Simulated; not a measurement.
## Simulated STM of Cr(100)-(2x1) missing row: cost of one run

Plane-wave DFT, RPBE, built-in PAW; Tersoff-Hamann images, but for the change named below. The cell holds 9 atoms.

Input file input.yaml:

```yaml
crystal:
  lattice:
    - [5.76, 0.0, 0.0]
    - [0.0, 2.88, 0.0]
    - [0.0, 0.0, 22.76]
  atoms:
    - { symbol: Cr, position: [0.0, 0.0, 0.3734622144], spin: 2.0 }
    - { symbol: Cr, position: [0.5, 0.0, 0.3734622144], spin: 2.0 }
    - { symbol: Cr, position: [0.25, 0.5, 0.4367311072], spin: -2.0 }
    - { symbol: Cr, position: [0.75, 0.5, 0.4367311072], spin: -2.0 }
    - { symbol: Cr, position: [0.0, 0.0, 0.5003804002], spin: 2.0 }
    - { symbol: Cr, position: [0.5, 0.0, 0.5012327785], spin: 2.0 }
    - { symbol: Cr, position: [0.2486368511, 0.5, 0.5627226028], spin: -2.0 }
    - { symbol: Cr, position: [0.7513631489, 0.5, 0.5627226028], spin: -2.0 }
    - { symbol: Cr, position: [0.0, 0.0, 0.6205369369], spin: 2.0 }
magnetization:
  spin_polarized: true
kpoints:
  mp_grid: { grid: [10, 20, 1] }
hamiltonian:
  xc: rpbe
scf:
  occupations: { method: fermi_dirac, width: 0.05 }
  convergence: { dr2_threshold: 1.0e-09 }
  n_extra_bands: 20
efield:
  axis: 3
  dipole_correction: true
  ramp_position: 0.97
  ramp_width: 0.06
output:
  band_densities: [{ e_range: [-0.7, 0] }, { e_range: [0, 0.7] }]
  write_potential: true
  write_density: true
  volumetric_format: npy
```

Command:

```console
$ dft run input.yaml --threads 4 --pin off --max-ram 6144MiB --backend cpu --events-out ev --progress --plain --runs-dir out
```

The cutoff in use is 420 eV. For reference, a run of the same kind (9 atoms, 6 k-points, 83 bands, 7,387 plane waves and two spins; 18 SCF cycles) took 27 s and 1.1 GiB on the same hardware.

Q: Estimate wall time and peak memory on 4 threads of Arm Neoverse V1, shared host.

A cutoff of 420 eV is a sphere of radius 10.5 Å⁻¹, so a cell of 378 Å³ holds about V·G³/6π² = 7,379 plane waves. Symmetry cuts the 10×20×1 mesh from 200 to 66 points. The run has 66 k-points, 83 bands, 7,387 plane waves and two spins. Taking the work of a cycle as k-points × spins × bands × plane waves, that is 11 times the reference, or 4.9 min at the reference's 18 cycles. The run needed 19 SCF cycles, which makes it about 5.2 min. One copy of the wavefunctions takes 1.2 GiB at 16 bytes a coefficient, against 0.11 GiB in the reference; grids, projectors and work arrays come on top. Measured: about 4.8 min, with a peak of 4 GiB. The estimate holds within 25 %.

[Logs are printed without paths, hosts, clocks, repeated set-up lines and the standing remarks that a program may print on its own settings, such as how far it seeks lower states.]

[Hosts, paths, dates, database ids (printed as entryN), source tags and the programs' standing remarks are cut or masked in the printed files.]
